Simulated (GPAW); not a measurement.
Consider diamond-type (Si)1-x(Ge)x, x = 0.75.

```xyz
16
Lattice="0.0000 5.6013 5.6013 5.6013 0.0000 5.6013 5.6013 5.6013 0.0000" Properties=species:S:1:pos:R:3 pbc="T T T"
Si    5.5809    5.5881    0.0302
Ge    1.3800    1.3884    1.3989
Ge    8.3986    2.8128    5.6073
Si    4.2018    4.2082    1.3762
Ge    2.8157    5.5765    8.3851
Ge    4.2183    1.3738    4.2127
Ge    5.5934    8.3874    8.3518
Ge    6.9853    4.1919    4.1839
Ge    5.5961    2.8403    8.3961
Ge    1.3946    4.2428    4.2235
Ge    8.4208    5.6164    8.3742
Ge    4.2158    7.0174    4.2067
Ge    8.4003    8.3972    5.6211
Si    4.1959    4.1937    6.9961
Ge    5.6020    5.5944    5.6316
Si    7.0092    6.9940    6.9945
```

Absorber: atom 1, with 1 Si at 2.37 Å and 3 Ge at 2.41 Å (tetrahedral). Method: GPAW, LDA, excited-electron core hole (neutral cell), 16-atom cell with 7.9 Å between holes, 4×4×4 k points, dipole transitions, Gaussian full width 0.9 eV up to 4 eV, rising linearly to 3.5 eV at 25 eV.

What does the Si K edge look like?

Main maxima up to 24 eV above the zero (height): 0.8 eV (1.53), 3.3 eV (2.07), 6.2 eV (1.37), 8.8 eV (1.14) and 19.8 eV (0.81). A K edge sees empty p states on the absorber. The total-energy difference is 1843.71 eV. One term is added: -14.86 eV, since the hole is spin-paired here and a spin-polarised one costs that much less in the free atom (computed apart). The photon energy is then 1828.85 eV. The tabulated edge of the element is 1839 eV. The functional leaves an error in such absolute values: in the free atom LDA prices this hole 7.8 eV below PBE (computed apart), and PBE is itself good to a few eV.

The Si K spectrum (energy from the lowest empty level; intensity scaled to a mean of 1 over the first 20 eV):

```csv
E (eV),intensity
-2.0,0.00
-1.5,0.00
-1.0,0.00
-0.5,0.08
0.0,0.67
0.5,1.43
1.0,1.49
1.5,1.26
2.0,1.01
2.5,1.32
3.0,1.97
3.5,1.99
4.0,1.52
4.5,1.01
5.0,0.86
5.5,1.02
6.0,1.32
6.5,1.29
7.0,0.94
7.5,0.83
8.0,0.98
8.5,1.12
9.0,1.14
9.5,1.09
10.0,1.04
10.5,1.01
11.0,0.98
11.5,0.96
12.0,0.94
12.5,0.89
13.0,0.79
13.5,0.66
14.0,0.57
14.5,0.52
15.0,0.53
15.5,0.58
16.0,0.65
16.5,0.72
17.0,0.76
17.5,0.79
18.0,0.79
18.5,0.79
19.0,0.80
19.5,0.80
20.0,0.81
20.5,0.80
21.0,0.78
21.5,0.75
22.0,0.73
22.5,0.73
23.0,0.74
23.5,0.77
24.0,0.80
24.5,0.83
25.0,0.85
25.5,0.86
26.0,0.84
```

The cell shows no gap over 0.35 eV; the host's own band filling, the defect's levels or the functional may be the cause. The mesh is coarse (0.24 Å⁻¹ between points), so small maxima may be mesh ripples.

Measured cost of the runs behind these results (GPAW, LDA, SiGe3, 16 atoms, k-mesh 3×3×3, cutoff 400 eV), all on 4 MPI ranks of Intel Xeon Platinum 8488C (Sapphire Rapids), shared host:

| run | spectrum's k-mesh | empty bands | core hole | wall time |
| --- | --- | --- | --- | --- |
| SCF | – | – | – | 31 s |
| core-level spectrum | 4×4×4 | 180 | XCH | 3.7 min |

[Banner, clock and machine lines of the logs are left out without a mark of their own.]

[Logs are printed without paths, hosts, clocks, repeated set-up lines and the standing remarks that a program may print on its own settings, such as how far it seeks lower states.]

[Hosts, paths, dates, database ids (printed as entryN), source tags and the programs' standing remarks are cut or masked in the printed files.]

[Lists of maxima count a maximum above −3 eV only where it reaches 4 % of the highest in the window and stands out from its surroundings by 2 % of it (1.5 % where it reaches 55 %); shoulders and weaker maxima are passed over, and of the rest the first, up to two pre-edge ones and the few strongest are named.]
